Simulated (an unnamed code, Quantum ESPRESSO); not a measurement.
# Work function of Y(0001), 4 layers, one monolayer of Ga on fcc sites, part 2 of 6

Wanted: work functions and the surface dipole of Y(0001), 4 layers, one monolayer of Ga on fcc sites at several levels, with their cost.

Quantum ESPRESSO 7.5; plane-wave DFT, PBE, GBRV ultrasoft pseudopotentials; geometry and cross-check by the unnamed code with PAW datasets.

So far. Step 2 (Relaxation with the unnamed code): The relaxation lowers the energy by 3 meV an atom. Held were the atoms numbered 1 and 2; the forces quoted are those on the free ones.

## Step 3: Ground state

A dipole correction (tefield, dipfield, eamp = 0) lets each face keep its own vacuum level; its ramp sits in the vacuum at emaxpos, and symmetry is switched off.

Level of this step: plane-wave DFT, PBE, GBRV ultrasoft pseudopotentials (Quantum ESPRESSO 7.5).

File scf.in:

```
&control
  prefix = 'scf'
  outdir = './out'
  pseudo_dir = './pseudo'
  calculation = 'scf'
  tprnfor = .true.
  tefield = .true.
  dipfield = .true.
/
&system
  ibrav = 0
  nat = 5
  ntyp = 2
  ecutwfc = 40
  ecutrho = 200
  occupations = 'smearing'
  smearing = 'mv'
  degauss = 0.02
  edir = 3
  emaxpos = 0.97
  eopreg = 0.04
  eamp = 0.0
/
&electrons
  conv_thr = 1e-07
  mixing_beta = 0.4
  electron_maxstep = 120
  mixing_mode = 'local-TF'
/
ATOMIC_SPECIES
  Y   88.9058  y_pbe_v1.4.uspp.F.UPF
  Ga  69.7230  ga_pbe_v1.4.uspp.F.UPF
CELL_PARAMETERS angstrom
  3.64999999999238 0.00000000000000 0.00000000000000
  1.82499999999619 3.16099272380660 0.00000000000000
  0.00000000000000 0.00000000000000 27.60122500000000
ATOMIC_POSITIONS crystal
  Y   0.666666666667 0.666666666667 0.300711290900
  Y   -0.000000000000 -0.000000000000 0.404586209500
  Y   0.666666666667 0.666666666667 0.508327584419
  Y   -0.000000000000 -0.000000000000 0.613830773376
  Ga  0.333333333333 0.333333333333 0.693105219509
K_POINTS automatic
  6 6 1 0 0 0
```

On the command line:

```sh
OMP_NUM_THREADS=1 mpirun -n 4 pw.x -nk 2 -in scf.in > scf.out
```

Log:

```text
Program PWSCF v.7.5 starts
[citation notice left out]

     Parallel version (MPI & OpenMP), running on       4 processor cores
     Number of MPI processes:                 4
     Threads/MPI process:                     1

     MPI processes distributed on     1 nodes
[...]
Current dimensions of program PWSCF are:
     Max number of different atomic species (ntypx) = 10
     Max number of k-points (npk) =  40000
     Max angular momentum in pseudopotentials (lmaxx) =  4
     Presently no symmetry can be used with electric field

     K-points division:     npool     =       2
     R & G space division:  proc/nbgrp/npool/nimage =       2
     Subspace diagonalization in iterative solution of the eigenvalue problem:
     a serial algorithm will be used

     Parallelization info
     --------------------
     sticks:   dense  smooth     PW     G-vecs:    dense   smooth      PW
     Min         324     258     81                51274    36607    6489
     Max         325     259     82                51309    36612    6498
     Sum         649     517    163               102583    73219   12987

     Using Slab Decomposition

     bravais-lattice index     =            0
     lattice parameter (alat)  =       6.8975  a.u.
     unit-cell volume          =    2149.0243 (a.u.)^3
     number of atoms/cell      =            5
     number of atomic types    =            2
     number of electrons       =        63.00
     number of Kohn-Sham states=           38
     kinetic-energy cutoff     =      40.0000  Ry
     charge density cutoff     =     200.0000  Ry
     scf convergence threshold =      1.0E-07
     mixing beta               =       0.4000
     number of iterations used =            8  local-TF  mixing
     Exchange-correlation=  SLA  PW   PBX  PBC
                           (   1   4   3   4   0   0   0)

     celldm(1)=   6.897500  celldm(2)=   0.000000  celldm(3)=   0.000000
     celldm(4)=   0.000000  celldm(5)=   0.000000  celldm(6)=   0.000000

     crystal axes: (cart. coord. in units of alat)
               a(1) = (   1.000000   0.000000   0.000000 )
               a(2) = (   0.500000   0.866025   0.000000 )
               a(3) = (   0.000000   0.000000   7.561979 )

     reciprocal axes: (cart. coord. in units 2 pi/alat)
               b(1) = (  1.000000 -0.577350  0.000000 )
               b(2) = (  0.000000  1.154701  0.000000 )
               b(3) = (  0.000000  0.000000  0.132241 )

     PseudoPot. # 1 for Y  read from file:
     ./pseudo/y_pbe_v1.4.uspp.F.UPF
     Pseudo is Ultrasoft + core correction, Zval = 11.0
     Generated by new atomic code, or converted to UPF format
     Using radial grid of  885 points,  6 beta functions with:
                l(1) =   0
                l(2) =   0
                l(3) =   1
                l(4) =   1
                l(5) =   2
                l(6) =   2
     Q(r) pseudized with  8 coefficients,  rinner =    1.200   1.200   1.200
                                                       1.200   1.200

     PseudoPot. # 2 for Ga read from file:
     ./pseudo/ga_pbe_v1.4.uspp.F.UPF
     Pseudo is Ultrasoft + core correction, Zval = 19.0
     Generated by new atomic code, or converted to UPF format
     Using radial grid of  871 points,  6 beta functions with:
                l(1) =   0
                l(2) =   0
                l(3) =   1
                l(4) =   1
                l(5) =   2
                l(6) =   2
     Q(r) pseudized with  8 coefficients,  rinner =    1.250   1.250   1.250
                                                       1.250   1.250

     atomic species   valence    mass     pseudopotential
     Y                11.00    88.90580     Y ( 1.00)
     Ga               19.00    69.72300     Ga( 1.00)

     No symmetry found

   Cartesian axes

     site n.     atom                  positions (alat units)
         1        Y      tau(   1) = (   1.0000000   0.5773503   2.2739726  )
         2        Y      tau(   2) = (   0.0000000   0.0000000   3.0594726  )
         3        Y      tau(   3) = (   1.0000000   0.5773503   3.8439627  )
         4        Y      tau(   4) = (   0.0000000   0.0000000   4.6417757  )
         5        Ga     tau(   5) = (   0.5000000   0.2886751   5.2412474  )

     number of k points=    20  Marzari-Vanderbilt smearing, width (Ry)=  0.0200
                       cart. coord. in units 2pi/alat
        k(    1) = (   0.0000000   0.0000000   0.0000000), wk =   0.0555556
        k(    2) = (   0.0000000   0.1924501   0.0000000), wk =   0.1111111
        k(    3) = (   0.0000000   0.3849002   0.0000000), wk =   0.1111111
        k(    4) = (   0.0000000  -0.5773503   0.0000000), wk =   0.0555556
        k(    5) = (   0.1666667  -0.0962250   0.0000000), wk =   0.1111111
        k(    6) = (   0.1666667   0.0962250   0.0000000), wk =   0.1111111
        k(    7) = (   0.1666667   0.2886751   0.0000000), wk =   0.1111111
        k(    8) = (   0.1666667  -0.6735753   0.0000000), wk =   0.1111111
        k(    9) = (   0.1666667  -0.4811252   0.0000000), wk =   0.1111111
        k(   10) = (   0.1666667  -0.2886751   0.0000000), wk =   0.1111111
[...]
k(   20) = (  -0.5000000  -0.2886751   0.0000000), wk =   0.0555556

     Dense  grid:   102583 G-vectors     FFT dimensions: (  32,  32, 240)

     Smooth grid:    73219 G-vectors     FFT dimensions: (  27,  27, 216)

     Initial potential from superposition of free atoms

     starting charge      61.9821, renormalised to      63.0000

     negative rho (up, down):  1.796E-03 0.000E+00

     Adding external electric field

     Computed dipole along edir(3) :
        Dipole                8.6797 Ry au,         22.0616 Debye
        Dipole field          0.0508 Ry au,

        Potential amp.       -5.0828 Ry
        Total length         50.0724 bohr

     Starting wfcs are   64 randomized atomic wfcs

     Self-consistent Calculation

     iteration #  1     ecut=    40.00 Ry     beta= 0.40
     Davidson diagonalization with overlap
     c_bands:  2 eigenvalues not converged
     c_bands:  1 eigenvalues not converged
     c_bands:  1 eigenvalues not converged
     ethr =  1.00E-02,  avg # of iterations = 17.9

     negative rho (up, down):  1.828E+00 0.000E+00

     Adding external electric field

     Computed dipole along edir(3) :
[...]
Dipole               -0.1089 Ry au,         -0.2768 Debye
[...]
total energy              =    -786.51882173 Ry
     estimated scf accuracy    <       0.00232534 Ry

     iteration # 66     ecut=    40.00 Ry     beta= 0.40
[...]
negative rho (up, down):  1.128E-03 0.000E+00

[...]
Dipole               -0.0899 Ry au,         -0.2286 Debye
[...]
total energy              =    -786.51884265 Ry
     estimated scf accuracy    <       0.01413084 Ry

     iteration # 67     ecut=    40.00 Ry     beta= 0.40
[...]
negative rho (up, down):  1.061E-03 0.000E+00

[...]
Dipole               -0.0906 Ry au,         -0.2302 Debye
[...]
total energy              =    -786.51895143 Ry
     estimated scf accuracy    <       0.00032358 Ry

     iteration # 68     ecut=    40.00 Ry     beta= 0.40
[...]
negative rho (up, down):  4.048E-04 0.000E+00

[...]
Dipole               -0.0918 Ry au,         -0.2333 Debye
[...]
total energy              =    -786.51894966 Ry
     estimated scf accuracy    <       0.00008409 Ry

     iteration # 69     ecut=    40.00 Ry     beta= 0.40
[...]
negative rho (up, down):  3.246E-04 0.000E+00

[...]
Dipole               -0.0919 Ry au,         -0.2335 Debye
[...]
total energy              =    -786.51895588 Ry
     estimated scf accuracy    <       0.00011055 Ry

     iteration # 70     ecut=    40.00 Ry     beta= 0.40
[...]
negative rho (up, down):  2.704E-04 0.000E+00

[...]
Dipole               -0.0930 Ry au,         -0.2365 Debye
[...]
total energy              =    -786.51895617 Ry
     estimated scf accuracy    <       0.00004471 Ry

     iteration # 71     ecut=    40.00 Ry     beta= 0.40
[...]
negative rho (up, down):  3.074E-04 0.000E+00

[...]
Dipole               -0.0936 Ry au,         -0.2379 Debye
[...]
total energy              =    -786.51895634 Ry
     estimated scf accuracy    <       0.00001271 Ry

     iteration # 72     ecut=    40.00 Ry     beta= 0.40
[...]
negative rho (up, down):  3.064E-04 0.000E+00

[...]
Dipole               -0.0941 Ry au,         -0.2391 Debye
[...]
total energy              =    -786.51895654 Ry
     estimated scf accuracy    <       0.00000329 Ry

     iteration # 73     ecut=    40.00 Ry     beta= 0.40
[...]
negative rho (up, down):  3.029E-04 0.000E+00

[...]
Dipole               -0.0958 Ry au,         -0.2436 Debye
[...]
End of self-consistent calculation

          k = 0.0000 0.0000 0.0000 (  9063 PWs)   bands (ev):

   -91.7104 -91.6943 -91.6942 -40.4664 -39.9783 -39.9185 -39.8777 -20.5401
   -20.2364 -20.2364 -20.1716 -19.9614 -19.7887 -19.7887 -19.7539 -19.7057
   -19.7057 -19.6770 -19.6770 -12.0502 -12.0296 -12.0296 -12.0153 -12.0153
    -4.3096  -1.6237  -0.8605   0.0612   0.6659   2.8537   3.1750   3.4727
     3.9154   4.2599   4.2606   4.3999   4.4003   4.4240

          k = 0.0000 0.1925 0.0000 (  9124 PWs)   bands (ev):

   -91.7103 -91.6946 -91.6944 -40.4580 -39.9682 -39.9106 -39.8702 -20.5225
   -20.3308 -20.2578 -20.1420 -19.9800 -19.8592 -19.8139 -19.8137 -19.7679
   -19.7349 -19.7264 -19.6956 -12.0448 -12.0328 -12.0289 -12.0172 -12.0067
    -3.9393  -1.0820  -0.3544   0.5570   1.1817   2.7843   2.8813   3.1297
     3.5699   3.6416   3.8938   4.1648   4.4570   4.6566

          k = 0.0000 0.3849 0.0000 (  9184 PWs)   bands (ev):

   -91.7103 -91.6949 -91.6945 -40.4409 -39.9476 -39.8950 -39.8549 -20.5131
   -20.4868 -20.3003 -20.1140 -20.0937 -19.9765 -19.9493 -19.8630 -19.8561
   -19.7732 -19.7680 -19.7327 -12.0438 -12.0380 -12.0299 -12.0127 -11.9867
    -2.9597   0.1882   0.6727   1.3170   1.8151   2.1778   2.4075   2.6183
     2.8290   3.0631   3.7210   3.9125   4.1280   4.3285

          k = 0.0000-0.5774 0.0000 (  9186 PWs)   bands (ev):

   -91.7103 -91.6949 -91.6946 -40.4324 -39.9372 -39.8873 -39.8473 -20.5978
   -20.4751 -20.3213 -20.1910 -20.1290 -20.0454 -19.9588 -19.8870 -19.8614
   -19.8004 -19.7888 -19.7511 -12.0465 -12.0411 -12.0307 -12.0068 -11.9764
    -2.1472   0.5961   1.0512   1.1976   1.4591   2.0372   2.1840   2.5227
     2.6898   3.2452   3.8735   3.9485   4.1223   4.2751

          k = 0.1667-0.0962 0.0000 (  9124 PWs)   bands (ev):

   -91.7103 -91.6946 -91.6944 -40.4580 -39.9682 -39.9106 -39.8702 -20.5225
   -20.3309 -20.2578 -20.1420 -19.9800 -19.8592 -19.8138 -19.8137 -19.7679
   -19.7349 -19.7264 -19.6957 -12.0448 -12.0328 -12.0289 -12.0172 -12.0067
    -3.9393  -1.0820  -0.3544   0.5570   1.1817   2.7843   2.8813   3.1297
     3.5699   3.6416   3.8938   4.1649   4.4570   4.6565

          k = 0.1667 0.0962 0.0000 (  9124 PWs)   bands (ev):

   -91.7103 -91.6946 -91.6944 -40.4580 -39.9682 -39.9106 -39.8702 -20.5225
   -20.3308 -20.2578 -20.1420 -19.9800 -19.8592 -19.8138 -19.8137 -19.7679
   -19.7349 -19.7264 -19.6957 -12.0448 -12.0328 -12.0289 -12.0172 -12.0067
    -3.9393  -1.0820  -0.3544   0.5570   1.1817   2.7843   2.8813   3.1297
     3.5699   3.6416   3.8939   4.1649   4.4576   4.7253

[...]
the Fermi energy is     2.7155 ev

!    total energy              =    -786.51895667 Ry
     estimated scf accuracy    <       0.00000006 Ry
     smearing contrib. (-TS)   =      -0.00324433 Ry
     internal energy E=F+TS    =    -786.51571234 Ry

     The total energy is F=E-TS. E is the sum of the following terms:
     one-electron contribution =   -3129.69743645 Ry
     hartree contribution      =    1566.31745272 Ry
     xc contribution           =    -157.64252129 Ry
     ewald contribution        =     934.50673898 Ry
     electric field correction =       0.00005370 Ry

     convergence has been achieved in  73 iterations

     negative rho (up, down):  3.029E-04 0.000E+00

     Forces acting on atoms (cartesian axes, Ry/au):

     atom    1 type  1   force =     0.00000042   -0.00000589    0.00691836
     atom    2 type  1   force =     0.00000863   -0.00001237   -0.00552166
     atom    3 type  1   force =     0.00000184    0.00000428    0.00002991
     atom    4 type  1   force =     0.00000101   -0.00001087    0.00009825
     atom    5 type  2   force =    -0.00001189    0.00002485   -0.00152485

     Total force =     0.008983     Total SCF correction =     0.000982
     SCF correction compared to forces is large: reduce conv_thr to get better values

[...]
=------------------------------------------------------------------------------=
   JOB DONE.
=------------------------------------------------------------------------------=
[key lines of the parts left out:]
Dipole field         -0.0006 Ry au,
```

This step gave:

```
free energy             : -10701.1356 eV
Fermi energy            : 2.716 eV
dipole along the normal : -0.05072 e·Å
```

Routines nest. By routine:

```csv
routine,calls
PWSCF,1
electrons,1
c_bands,73
cegterg,740
h_psi,3620
fftw,180650
vloc_psi,3620
sum_band,73
mix_rho,73
calbec,4390
h_psi:calbec,3620
add_vuspsi,3620
newd,74
s_psi,3620
```

The run needed 73 iterations to bring the estimated error under 1e-07 Ry; the largest force on any atom, held or free, is 0.18 eV/Å.

## Step 4: Potential by pp.x

plot_num = 11 writes the bare and Hartree potential. It leaves out exchange and correlation, which fade slowly, so it flattens close to the surface.

File pot.in:

```
&inputpp
  prefix = 'scf'
  outdir = './out'
  filplot = 'pot.dat'
  plot_num = 11
/
```

On the command line:

```sh
OMP_NUM_THREADS=1 mpirun -n 4 pp.x -in pot.in > pot.out
```

Log:

```text
[banner, memory and clock lines left out]
Program POST-PROC v.7.5 starts

          URL

     ./out/scf.save/

     IMPORTANT: XC functional enforced from input :
     Exchange-correlation= PBE
                           (   1   4   3   4   0   0   0)
     Any further DFT definition will be discarded
     Please, verify this is what you really want

     negative rho (up, down):  3.029E-04 0.000E+00

     Adding external electric field

     Computed dipole along edir(3) :
        Dipole               -0.0958 Ry au,         -0.2436 Debye
        Dipole field         -0.0006 Ry au,

        Potential amp.        0.0561 Ry
        Total length         50.0724 bohr

     Calling punch_plot, plot_num =  11

     Adding external electric field

     Computed dipole along edir(3) :
        Dipole               -0.0958 Ry au,         -0.2436 Debye
        Dipole field         -0.0006 Ry au,

        Potential amp.        0.0561 Ry
        Total length         50.0724 bohr

     Writing data to file  pot.dat
     Message from routine chdens:
     namelist plot not found or invalid, exiting
```

Read from the output:

```
work function of the upper face                                       : 4.101 eV
slope of the potential above                                          : 1.59e-4 eV/Å
upper vacuum line continued to the top atoms, over the Fermi level    : 4.100 eV
work function of the lower face                                       : 3.304 eV
slope of the potential below                                          : -0.001810 eV/Å
lower vacuum line continued to the bottom atoms, over the Fermi level : 3.294 eV
```

The potential energy, planar mean oscillates, so the rows of the table below give means over windows of 2.88 Å about each position, cut where the curve ends. Its maxima inside the range that stand out by 2 % of the span (Å: eV): 9.8: 0.928, 12.7: 0.709, 15.5: 0.897, 18.2: -0.963, 26.1: 4.10. Its minima: 8.3: -20.5, 11.2: -20.0, 14.0: -20.1, 16.9: -19.8, 19.1: -7.84.

Electrostatic potential energy of an electron, with the sawtooth; zero at the Fermi level. Table of potential energy, planar mean by z; means over each step:

z (Å), potential energy, planar mean (eV) and a bar from the least value:
```
     1.44        3.3 ############################
     4.32        3.3 ############################
     7.20       -5.3 ######
    10.08       -7.3 
    12.96       -7.5 
    15.84       -7.1 #
    18.72       -4.4 ########
    21.60        3.8 #############################
    24.48        4.1 ##############################
    27.36        4.0 ##############################
```

Electrostatic potential energy in the ca plane at fractional y = 0.667, with atoms of Y within 0.2 Å of it. With pseudopotentials it is smooth inside the atoms' cores, unlike the true potential.

Ten even steps from '0' (-45 eV) to '9' (4 eV), each cell a mean:
```
99888899876456899988889999999999999999999999
99999999851003789999999999999999999999999999
99999999730000689999999999999999999999999999
99999999730000589999999999999999999999999999
99999999851003789999999999999999999999999999
99888999875446899988899999999999999999999999
98877899988888999887788988899999999999999999
98767789999999999876778888889999999999999999
98766789999999999876778888889999999999999999
98877889998888999887788988899999999999999999
```
Columns run along c (16.0 Å, from fractional 0.36 to 0.94 of the cell; values clipped at the 3rd and 97th percentile), rows up along a (3.6 Å). Atoms in or near the plane, at fractional coordinates: Y at (0.51, 0.67).

The vacuum is flat to 1.8 meV/Å, so its level is well defined. Inside the slab the curve depends on the local part of the pseudopotentials; only the vacuum level has a meaning of its own.

## Step 5: Macroscopic average

A running mean over one period damps the atomic wiggles and leaves the mean of this pseudopotential's potential.

File avg.in:

```
1
pot.dat
1.0
385
3
5.4179865288
```

On the command line:

```sh
OMP_NUM_THREADS=1 average.x < avg.in > avg.out
```

Log:

```text
[banner, memory and clock lines left out]
Program AVERAGE v.7.5 starts

          URL

     Reading header from file  pot.dat
     Reading data from file  pot.dat
     Output written to file avg.dat

[...]
```

The potential energy (planar mean) oscillates, so the rows of the table below give means over windows of 2.87 Å about each position, cut where the curve ends. Its maxima inside the range that stand out by 2 % of the span (Å: eV): 9.8: 0.940, 12.6: 0.730, 15.5: 0.909, 18.2: -0.980, 26.5: 4.10. Its minima: 8.3: -20.4, 11.2: -20.0, 14.1: -20.1, 16.9: -19.9, 19.1: -7.85.

Electrostatic potential energy of an electron, with the sawtooth; zero at the Fermi level; window 2.8671 Å. The potential energy by z; means over each step:

```
z (Å)  planar mean (eV)  running mean (eV)
 1.44              3.32               3.37
 4.30              3.26               3.17
 7.17             -5.14              -3.81
10.04             -7.33              -7.39
12.91             -7.46              -7.43
15.78             -7.08              -7.28
18.65             -4.79              -5.05
21.52              3.73               2.97
24.39              4.10               4.10
27.26              3.98               3.88
```

Where the running mean is not flat inside, average.x's window, rounded to the grid, doesn't match the spacings there.

(Continued in part 3 of 6.)

[Logs are printed without paths, hosts, clocks, repeated set-up lines and the standing remarks that a program may print on its own settings, such as how far it seeks lower states.]

[Hosts, paths, dates, database ids (printed as entryN), source tags and the programs' standing remarks are cut or masked in the printed files.]

[Maps of the electrostatic potential energy from the unnamed code leave out the sawtooth potential of an applied field or a dipole correction, so their vacuum need not be flat; planar profiles and work functions include it.]
